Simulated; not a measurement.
# WSi2N4 bilayer, AB: dipole of the cell against applied field, fitted and tested on a withheld row

System: WSi2N4 bilayer, AB, 8 N, 4 Si and 2 W in the cell. Cell as run: a = 2.889, b = 2.889, c = 35.047 Å, angles 90.0, 90.0, 120.0°, 14 atoms. From the study “WSi2N4 bilayer (AB) in a perpendicular field”.

Method: plane-wave DFT, PBE-D3(BJ), built-in PAW; response to a field along the normal, atoms held. The program's warnings: xc potential rough in thin density. Semilocal functionals give gaps that are too small, and excitons are not included. Spin-orbit coupling is left out, which matters for the bands of elements this heavy. The outer anions sit over the metal atoms, one of several polytypes of such layers and not the lowest for every compound.

Results; the value marked ? is withheld:

```
applied field (V/Å)  dipole of the cell (e·Å)
               -0.1                   -0.0563
                  0                    0.0061
                0.1                         ?
                0.2                    0.1308
                0.3                    0.1931
```

Choose a law, fit it, and give the withheld dipole of the cell (applied field = 0.1 V/Å).

**Law.** In a weak field the induced dipole is proportional to the field, so the points should lie on a straight line whose intercept is the permanent dipole. In symbols, p = c0 + c1 F, with dipole of the cell in e·Å.

**Fit.** Least squares on 4 rows: the means are 0.1 for F and 0.068425 for the value; the sums about the means are Sxx = 0.1 and Sxy = 0.06235. So c1 = Sxy/Sxx = 0.6235 and c0 = 0.068425 − c1 × 0.1 = 0.006075.

```
applied field (V/Å)  computed       fit  computed − fit
               -0.1   -0.0563  -0.05628        -0.00002
                  0    0.0061   0.00607         0.00003
                0.2    0.1308   0.13078         0.00002
                0.3    0.1931   0.19313        -0.00003
```

The slope, 0.624 e Å²/V, is the response of the cell; times 14.40 eV Å it is a polarisability volume α of 8.98 Å³. Over the cell's area of 7.23 Å², 4πα/A = 15.6 Å, which in a slab model is d (1 − 1/ε).

**Prediction.** At applied field = 0.1 V/Å the law predicts 0.06843 e·Å. The computed value is 0.0684 e·Å, within one unit of its last digit of the prediction. The row lies between fitted rows, so this is an interpolation. The miss is of the size of the rounding of the printed values.

Wall times in the study that this comes from, which may hold more runs than are used here (PBE-D3(BJ), Si2WN4, 14 atoms, k-mesh 18×18×1, cutoff 420 eV), all on 4 threads of Intel Xeon at 2.50GHz (Skylake/Cascade Lake), shared host:

| run | runs | wall time |
| --- | --- | --- |
| SCF, bands and DOS | 1 | 52 s |
| SCF and bands | 4 | 53 to 61 s each |

[Logs are printed without paths, hosts, clocks, repeated set-up lines and the standing remarks that a program may print on its own settings, such as how far it seeks lower states.]

[Hosts, paths, dates, database ids (printed as entryN), source tags and the programs' standing remarks are cut or masked in the printed files.]

[Maps of the electrostatic potential energy from the program leave out the sawtooth potential of an applied field or a dipole correction, so their vacuum need not be flat; planar profiles and work functions include it.]
